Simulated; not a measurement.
# Li on Ti(0001): change of the work function, part 2 of 4

Wanted: Δφ(θ) for Li/Ti(0001), starting from the fcc site.

Plane-wave DFT, PBE, built-in PAW.

So far, work function, upper face (eV): step 2 (the clean slab) 4.37.

**3. Adsorbate added, k-mesh 4×4×1, coverage 0.111 ML**

System of this step: Li/Ti(0001). The cell holds 37 atoms: 36 Ti and 1 Li. Cell: a = 8.850 Å, b = 8.850 Å, c = 27.350 Å, α = 90.0°, β = 90.0°, γ = 60.0°. Vacuum lies along c.

The clean slab as it ended is repeated in the plane and the adsorbate is set on one face; the cell's size fixes the coverage, and the k-mesh shrinks with it to keep the sampling density about even. Adsorbate and upper layers relax, since the dipole depends on the height.

The input, input.yaml:

```yaml
crystal:
  lattice:
    - [8.8500000001, 0.0, 0.0]
    - [4.425, 7.6643248235, 0.0]
    - [0.0, 0.0, 27.3500017231]
  atoms:
    - { symbol: Ti, position: [0.2222222222, 0.2222222222, 0.3290676209] }
    - { symbol: Ti, position: [0.0, 0.0, 0.4147092974] }
    - { symbol: Ti, position: [0.2222222222, 0.2222222222, 0.502837402] }
    - { symbol: Ti, position: [0.0, 0.0, 0.5821308108] }
    - { symbol: Ti, position: [0.2222222222, 0.5555555556, 0.3290676209] }
    - { symbol: Ti, position: [0.0, 0.3333333333, 0.4147092974] }
    - { symbol: Ti, position: [0.2222222222, 0.5555555556, 0.502837402] }
    - { symbol: Ti, position: [0.0, 0.3333333333, 0.5821308108] }
    - { symbol: Ti, position: [0.2222222222, 0.8888888889, 0.3290676209] }
    - { symbol: Ti, position: [0.0, 0.6666666667, 0.4147092974] }
    - { symbol: Ti, position: [0.2222222222, 0.8888888889, 0.502837402] }
    - { symbol: Ti, position: [0.0, 0.6666666667, 0.5821308108] }
    - { symbol: Ti, position: [0.5555555556, 0.2222222222, 0.3290676209] }
    - { symbol: Ti, position: [0.3333333333, 0.0, 0.4147092974] }
    - { symbol: Ti, position: [0.5555555556, 0.2222222222, 0.502837402] }
    - { symbol: Ti, position: [0.3333333333, 0.0, 0.5821308108] }
    - { symbol: Ti, position: [0.5555555556, 0.5555555556, 0.3290676209] }
    - { symbol: Ti, position: [0.3333333333, 0.3333333333, 0.4147092974] }
    - { symbol: Ti, position: [0.5555555556, 0.5555555556, 0.502837402] }
    - { symbol: Ti, position: [0.3333333333, 0.3333333333, 0.5821308108] }
    - { symbol: Ti, position: [0.5555555556, 0.8888888889, 0.3290676209] }
    - { symbol: Ti, position: [0.3333333333, 0.6666666667, 0.4147092974] }
    - { symbol: Ti, position: [0.5555555556, 0.8888888889, 0.502837402] }
    - { symbol: Ti, position: [0.3333333333, 0.6666666667, 0.5821308108] }
    - { symbol: Ti, position: [0.8888888889, 0.2222222222, 0.3290676209] }
    - { symbol: Ti, position: [0.6666666667, 0.0, 0.4147092974] }
    - { symbol: Ti, position: [0.8888888889, 0.2222222222, 0.502837402] }
    - { symbol: Ti, position: [0.6666666667, 0.0, 0.5821308108] }
    - { symbol: Ti, position: [0.8888888889, 0.5555555556, 0.3290676209] }
    - { symbol: Ti, position: [0.6666666667, 0.3333333333, 0.4147092974] }
    - { symbol: Ti, position: [0.8888888889, 0.5555555556, 0.502837402] }
    - { symbol: Ti, position: [0.6666666667, 0.3333333333, 0.5821308108] }
    - { symbol: Ti, position: [0.8888888889, 0.8888888889, 0.3290676209] }
    - { symbol: Ti, position: [0.6666666667, 0.6666666667, 0.4147092974] }
    - { symbol: Ti, position: [0.8888888889, 0.8888888889, 0.502837402] }
    - { symbol: Ti, position: [0.6666666667, 0.6666666667, 0.5821308108] }
    - { symbol: Li, position: [0.1111111111, 0.1111111111, 0.6709323791] }
kpoints:
  mp_grid: { grid: [4, 4, 1] }
hamiltonian:
  xc: pbe
scf:
  occupations: { method: fermi_dirac, width: 0.1 }
  convergence: { dr2_threshold: 1.0e-08 }
efield:
  axis: 3
  dipole_correction: true
  ramp_position: 0.97
  ramp_width: 0.06
relax:
  f_tol: 0.02
  max_steps: 60
  constraints:
    - { sites: [0, 1, 4, 5, 8, 9, 12, 13, 16, 17, 20, 21, 24, 25, 28, 29, 32, 33] }
output:
  write_potential: true
  write_density: true
  volumetric_format: npy
```

Command:

```bash
> dft run input.yaml --threads 4 --pin off --max-ram 16384MiB --backend cpu --events-out ev --progress --plain --runs-dir out
```

Numbers of over 12 decimals in the logs are rounded to 6 here.

What it wrote:

```text
[...]
Crystal: 37 atoms, lattice volume = 1855.131 Å³
Basis set: ecut = 420 eV, 36205 PW (Γ), exchange–correlation on 120×120×384 points (8 copies of the dense FFT grid, shifted against one another)
Bands: 261, of which v1, the nominal top of the filled ones, is band 218 counted from 1 (217 counted from 0)
Symmetry: 6 space group operations
[...]
k-points: 4 of 16 (time reversal used)
[...]
SCF iter   1: F=—  HF=-90177.222639 eV  |F-HF|=—  |Δ(HF+E_count)|=         —  Δρ=6.56e-3  dr2=1.13e1  ethr=1.77e-3  p=0.355 e·Å  D=3.46e-2 V/Å  ΔV_dip=-0.95 eV  dr2_dipole=4.42e0  V_vac-E_F(+/−)=3.16/4.11 eV  ⟨swp⟩=10.8  Hψ=5336  notcnv=0
[...]
SCF iter  10: F=-90177.116750 eV  HF=-90177.116750 eV  |F-HF|=1.88e-8  |Δ(HF+E_count)|=   1.48e-7  Δρ=5.53e-7  dr2=7.14e-9  ethr=2.30e-12  p=0.374 e·Å  D=3.65e-2 V/Å  ΔV_dip=-1.00 eV  dr2_dipole=9.07e-11  V_vac-E_F(+/−)=3.42/4.42 eV  ⟨swp⟩=33.5  Hψ=12578  notcnv=0
SCF 1 converged in 10 iterations: F = -90177.116750 eV  dr2 = 7.14e-9
[...]
relax step   1: F+E_penalty+E_count = -90177.11674970 eV  Δ(F+E_penalty+E_count) = +0.000e0 eV  max|allowed force component| = 1.782e-1 eV/Å  Δτ_max = 0.0000 Å  (10 SCF iters, accepted)
[...]
SCF iter   1: F=—  HF=-90177.210335 eV  |F-HF|=—  |Δ(HF+E_count)|=         —  Δρ=3.96e-3  dr2=2.55e0  ethr=8.45e-4  p=0.374 e·Å  D=3.65e-2 V/Å  ΔV_dip=-1.00 eV  dr2_dipole=5.30e-1  V_vac-E_F(+/−)=3.42/4.42 eV  ⟨swp⟩=1.5  Hψ=3050  notcnv=0
[...]
eigensolver tolerance schedule: the retry pair's looser diagonalisation over-reported the residual by 0.44 of it (diagonalisation noise at 0.20 of the residual, at the tolerance the schedule requests for it); recorded, not acted on — ethr = c·dr2/N_el stays at c = 1.0e-1
[...]
SCF iter   2: F=—  HF=-90177.149664 eV  |F-HF|=—  |Δ(HF+E_count)|=   6.07e-2  Δρ=1.26e-3  dr2=4.68e-2  ethr=5.87e-4  p=0.398 e·Å  D=3.88e-2 V/Å  ΔV_dip=-1.06 eV  dr2_dipole=3.80e-4  V_vac-E_F(+/−)=3.36/4.42 eV  ⟨swp⟩=1.5  Hψ=1047  notcnv=0
[...]
SCF iter  10: F=-90177.149292 eV  HF=-90177.149292 eV  |F-HF|=3.16e-9  |Δ(HF+E_count)|=   9.84e-8  Δρ=2.68e-7  dr2=5.82e-9  ethr=2.30e-12  p=0.404 e·Å  D=3.94e-2 V/Å  ΔV_dip=-1.08 eV  dr2_dipole=5.90e-10  V_vac-E_F(+/−)=3.34/4.42 eV  ⟨swp⟩=26.0  Hψ=11939  notcnv=0
SCF 2 converged in 10 iterations: F = -90177.149292 eV  dr2 = 5.82e-9
relax step   2: F+E_penalty+E_count = -90177.14929191 eV  Δ(F+E_penalty+E_count) = -3.254e-2 eV  max|allowed force component| = 1.290e-1 eV/Å  Δτ_max = 0.0833 Å  (10 SCF iters, accepted)
SCF iter   1: F=—  HF=-90177.168902 eV  |F-HF|=—  |Δ(HF+E_count)|=         —  Δρ=1.57e-3  dr2=4.57e-1  ethr=5.08e-4  p=0.404 e·Å  D=3.94e-2 V/Å  ΔV_dip=-1.08 eV  dr2_dipole=8.59e-2  V_vac-E_F(+/−)=3.34/4.42 eV  ⟨swp⟩=2.0  Hψ=1555  notcnv=0
[...]
SCF iter   9: F=-90177.160643 eV  HF=-90177.160643 eV  |F-HF|=1.13e-8  |Δ(HF+E_count)|=   3.83e-8  Δρ=2.01e-7  dr2=1.12e-9  ethr=2.30e-12  p=0.389 e·Å  D=3.80e-2 V/Å  ΔV_dip=-1.04 eV  dr2_dipole=1.24e-11  V_vac-E_F(+/−)=3.38/4.42 eV  ⟨swp⟩=17.0  Hψ=10586  notcnv=0
SCF 3 converged in 9 iterations: F = -90177.160643 eV  dr2 = 1.12e-9
relax step   3: F+E_penalty+E_count = -90177.16064310 eV  Δ(F+E_penalty+E_count) = -1.135e-2 eV  max|allowed force component| = 1.870e-2 eV/Å  Δτ_max = 0.0285 Å  (9 SCF iters, accepted)
NSCF: frozen V_eff on 4 k-points
[...]
SCF converged after 9 iterations
Free energy (F): -90177.160643 eV
[...]
Internal energy: -90174.924272 eV  (E = F + TS)
E sigma→0 (E₀):  -90176.042458 eV
Entropy (-TS):   -2.236371 eV (-60.442 meV/atom)
Fermi energy:    2.081733 eV
Dipole field:    D = 0.037993 V/Å  (p = 0.389505 e·Å, saw-weighted, corrected)
Work function:   Φ+ = 3.3806 eV   Φ− = 4.4197 eV
[...]
--- Forces (eV/Å), atoms counted from 1 ---
  atom   1  Ti    -0.01008645    -0.00582341     0.58077303
  atom   2  Ti    -0.00539100    -0.00311249    -0.63019661
  atom   3  Ti    -0.01115294    -0.00643915     0.00237864
  atom   4  Ti    -0.00774407    -0.00447104    -0.00237436
  atom   5  Ti    -0.00648582     0.00374459     0.60943631
  atom   6  Ti    -0.00000000     0.00622499    -0.63019661
  atom   7  Ti     0.00488561    -0.00282071     0.00564876
  atom   8  Ti    -0.00000000     0.00894208    -0.00237436
  atom   9  Ti    -0.00000000     0.01164683     0.58077303
  atom  10  Ti     0.03720949    -0.02148291    -0.56103488
  atom  11  Ti    -0.00000000     0.01287831     0.00237864
  atom  12  Ti    -0.01088533     0.00628465     0.00515843
  atom  13  Ti     0.00000000    -0.00748918     0.60943631
  atom  14  Ti     0.00539100    -0.00311249    -0.63019661
  atom  15  Ti    -0.00000000     0.00564142     0.00564876
  atom  16  Ti     0.00774407    -0.00447104    -0.00237436
  atom  17  Ti     0.00648582     0.00374459     0.60943631
  atom  18  Ti     0.03516147     0.02030048    -0.59663330
  atom  19  Ti    -0.00488561    -0.00282071     0.00564876
  atom  20  Ti    -0.00626526    -0.00361725    -0.00288105
  atom  21  Ti    -0.00577562     0.00333456     0.59727031
  atom  22  Ti     0.00000000    -0.04060097    -0.59663330
  atom  23  Ti    -0.00061711     0.00035629    -0.00130211
  atom  24  Ti    -0.00000000     0.00723450    -0.00288105
  atom  25  Ti     0.01008645    -0.00582341     0.58077303
  atom  26  Ti    -0.00000000     0.04296582    -0.56103488
  atom  27  Ti     0.01115294    -0.00643915     0.00237864
  atom  28  Ti     0.00000000    -0.01256929     0.00515843
  atom  29  Ti     0.00000000    -0.00666911     0.59727031
  atom  30  Ti    -0.03516147     0.02030048    -0.59663330
  atom  31  Ti     0.00000000    -0.00071257    -0.00130211
  atom  32  Ti     0.00626526    -0.00361725    -0.00288105
  atom  33  Ti     0.00577562     0.00333456     0.59727031
  atom  34  Ti    -0.03720949    -0.02148291    -0.56103488
  atom  35  Ti     0.00061711     0.00035629    -0.00130211
  atom  36  Ti     0.01088533     0.00628465     0.00515843
  atom  37  Li     0.00000000     0.00000000    -0.01870317
  max |Σ_I F_I| component: 2.63e-5 eV/Å
--- Band table (eV) ---
  k-point 0: bands = [... 214 lower, 2.0586, 2.0671, 2.0671, 2.1322, 2.1521, 2.1521, 2.1701, 2.1713, ... 39 higher]
  k-point 1: bands = [... 214 lower, 2.0217, 2.0276, 2.0586, 2.0744, 2.0912, 2.1520, 2.1670, 2.1845, ... 39 higher]
  k-point 2: bands = [... 214 lower, 1.9914, 2.0054, 2.0969, 2.1017, 2.1036, 2.1076, 2.1811, 2.2066, ... 39 higher]
  k-point 3: bands = [... 214 lower, 1.9850, 2.0173, 2.0833, 2.0864, 2.1024, 2.1486, 2.1595, 2.1685, ... 39 higher]
--- Relaxed structure (3 steps of the walk, 3 accepted, 0 SCFs on fresh bases) ---
  F+E_penalty+E_count = -90177.16064310 eV   max|allowed force component| = 1.870e-2 eV/Å
  atoms:
    - { symbol: Ti, position: [0.222222, 0.222222, 0.3290676209] }
    - { symbol: Ti, position: [1.1111101403313757e-11, 1.1111101403313758e-11, 0.4147092974] }
    - { symbol: Ti, position: [0.223478, 0.223478, 0.501239] }
    - { symbol: Ti, position: [0.00171569, 0.00171569, 0.580332] }
    - { symbol: Ti, position: [0.222222, 0.555556, 0.3290676209] }
    - { symbol: Ti, position: [1.1111112030448567e-11, 0.333333, 0.4147092974] }
    - { symbol: Ti, position: [0.221995, 0.555669, 0.503718] }
    - { symbol: Ti, position: [0.00171569, 0.329902, 0.580332] }
    - { symbol: Ti, position: [0.222222, 0.888889, 0.3290676209] }
    - { symbol: Ti, position: [-2.2222279572048365e-11, 0.666667, 0.4147092974] }
    - { symbol: Ti, position: [0.223478, 0.886377, 0.501239] }
    - { symbol: Ti, position: [-0.00116181, 0.667248, 0.583162] }
    - { symbol: Ti, position: [0.555556, 0.222222, 0.3290676209] }
    - { symbol: Ti, position: [0.333333, 1.1111101403313755e-11, 0.4147092974] }
    - { symbol: Ti, position: [0.555669, 0.221995, 0.503718] }
    - { symbol: Ti, position: [0.329902, 0.00171569, 0.580332] }
    - { symbol: Ti, position: [0.555556, 0.555556, 0.3290676209] }
    - { symbol: Ti, position: [0.333333, 0.333333, 0.4147092974] }
    - { symbol: Ti, position: [0.555669, 0.555669, 0.503718] }
    - { symbol: Ti, position: [0.331158, 0.331158, 0.583199] }
    - { symbol: Ti, position: [0.555556, 0.888889, 0.3290676209] }
    - { symbol: Ti, position: [0.333333, 0.666667, 0.4147092974] }
    - { symbol: Ti, position: [0.558301, 0.887516, 0.502312] }
    - { symbol: Ti, position: [0.331158, 0.671018, 0.583199] }
    - { symbol: Ti, position: [0.888889, 0.222222, 0.3290676209] }
    - { symbol: Ti, position: [0.666667, -2.222223468803194e-11, 0.4147092974] }
    - { symbol: Ti, position: [0.886377, 0.223478, 0.501239] }
    - { symbol: Ti, position: [0.667248, -0.00116181, 0.583162] }
    - { symbol: Ti, position: [0.888889, 0.555556, 0.3290676209] }
    - { symbol: Ti, position: [0.666667, 0.333333, 0.4147092974] }
    - { symbol: Ti, position: [0.887516, 0.558301, 0.502312] }
    - { symbol: Ti, position: [0.671018, 0.331158, 0.583199] }
    - { symbol: Ti, position: [0.888889, 0.888889, 0.3290676209] }
    - { symbol: Ti, position: [0.666667, 0.666667, 0.4147092974] }
    - { symbol: Ti, position: [0.887516, 0.887516, 0.502312] }
    - { symbol: Ti, position: [0.667248, 0.667248, 0.583162] }
    - { symbol: Li, position: [0.111111, 0.111111, 0.671913] }
```

Elapsed: 7.4 min, on 4 threads of Arm Neoverse V1, shared host; peak memory 7.9 GiB; 21 min of CPU time.

The steps of the relaxation:

```
step  energy less that of the first step (eV)  largest force component (eV/Å)
   1                                   0.0000                          0.1782
   2                                  -0.0325                          0.1290
   3                                  -0.0439                          0.0187
```

The run keeps the 6 symmetry operations that it works with, so distortions that break them were not tested.

The atoms that moved most (Å):

```
atom      dx      dy      dz  length
 Ti8   0.000  -0.026  -0.049   0.056
Ti16  -0.023   0.013  -0.049   0.056
 Ti4   0.023   0.013  -0.049   0.056
Ti11   0.000  -0.019  -0.044   0.048
Ti27  -0.017   0.010  -0.044   0.048
 Ti3   0.017   0.010  -0.044   0.048
Ti20  -0.029  -0.017   0.029   0.044
Ti32   0.029  -0.017   0.029   0.044
```

The relaxed structure:

```xyz
37
Lattice="8.8500 0.0000 0.0000 4.4250 7.6643 0.0000 0.0000 0.0000 27.3500" Properties=species:S:1:pos:R:3
Ti    2.9500    1.7032    9.0000
Ti    0.0000    0.0000   11.3423
Ti    2.9667    1.7128   13.7089
Ti    0.0228    0.0131   15.8721
Ti    4.4250    4.2580    9.0000
Ti    1.4750    2.5548   11.3423
Ti    4.4235    4.2588   13.7767
Ti    1.4750    2.5285   15.8721
Ti    5.9000    6.8127    9.0000
Ti    2.9500    5.1095   11.3423
Ti    5.9000    6.7935   13.7089
Ti    2.9423    5.1140   15.9495
Ti    5.9000    1.7032    9.0000
Ti    2.9500    0.0000   11.3423
Ti    5.9000    1.7014   13.7767
Ti    2.9272    0.0131   15.8721
Ti    7.3750    4.2580    9.0000
Ti    4.4250    2.5548   11.3423
Ti    7.3765    4.2588   13.7767
Ti    4.3961    2.5381   15.9505
Ti    8.8500    6.8127    9.0000
Ti    5.9000    5.1095   11.3423
Ti    8.8682    6.8022   13.7382
Ti    5.9000    5.1429   15.9505
Ti    8.8500    1.7032    9.0000
Ti    5.9000    0.0000   11.3423
Ti    8.8333    1.7128   13.7089
Ti    5.9000   -0.0089   15.9495
Ti   10.3250    4.2580    9.0000
Ti    7.3750    2.5548   11.3423
Ti   10.3250    4.2790   13.7382
Ti    7.4039    2.5381   15.9505
Ti   11.8000    6.8127    9.0000
Ti    8.8500    5.1095   11.3423
Ti   11.7818    6.8022   13.7382
Ti    8.8577    5.1140   15.9495
Li    1.4750    0.8516   18.3768
```

Numbers from this step:

```
energy at zero smearing        : -90176.0425 eV
work function, upper face      : 3.381 eV
work function, lower face      : 4.420 eV
dipole along the normal        : 0.3895 e·Å
step between the vacuum levels : -1.039 eV
```

Running mean over 2.342 Å of the planar mean; the ramp of the sawtooth is left out. Table of electron's electrostatic potential energy less the Fermi level by z:

```
z (Å)  electron's electrostatic potential energy less the Fermi level (eV)
  3.5                                                                 4.42
  4.0                                                                 4.42
  4.5                                                                 4.41
  5.0                                                                 4.40
  5.5                                                                 4.36
  6.0                                                                 4.24
  6.5                                                                 3.88
  7.0                                                                 2.90
  7.5                                                                0.383
  8.0                                                                -3.13
  8.5                                                                -5.87
  9.0                                                                -6.74
  9.5                                                                -6.71
 10.0                                                                -6.59
 10.5                                                                -6.56
 11.0                                                                -6.58
 11.5                                                                -6.57
 12.0                                                                -6.42
 12.5                                                                -6.31
 13.0                                                                -6.38
 13.5                                                                -6.59
 14.0                                                                -6.92
 14.5                                                                -7.46
 15.0                                                                -7.58
 15.5                                                                -7.24
 16.0                                                                -6.75
 16.5                                                                -5.54
 17.0                                                                -2.73
 17.5                                                                0.446
 18.0                                                                 2.40
 18.5                                                                 3.00
 19.0                                                                 3.13
 19.5                                                                 3.21
 20.0                                                                 3.32
 20.5                                                                 3.36
 21.0                                                                 3.37
 21.5                                                                 3.38
 22.0                                                                 3.38
 22.5                                                                 3.38
 23.0                                                                 3.38
 23.5                                                                 3.38
 24.0                                                                 3.38
```

The relaxation took 3 steps and lowered the energy by 0.044 eV; the largest force on the free atoms ends at 0.019 eV/Å.

The covered face has 3.38 eV, -0.99 eV against the clean one; the bare back face has moved by -0.00 eV, a measure of how thin the slab is.

(Continued in part 3 of 4.)

[Logs are printed without paths, hosts, clocks, repeated set-up lines and the standing remarks that a program may print on its own settings, such as how far it seeks lower states.]

[Hosts, paths, dates, database ids (printed as entryN), source tags and the programs' standing remarks are cut or masked in the printed files.]

[Maps of the electrostatic potential energy from the program leave out the sawtooth potential of an applied field or a dipole correction, so their vacuum need not be flat; planar profiles and work functions include it.]
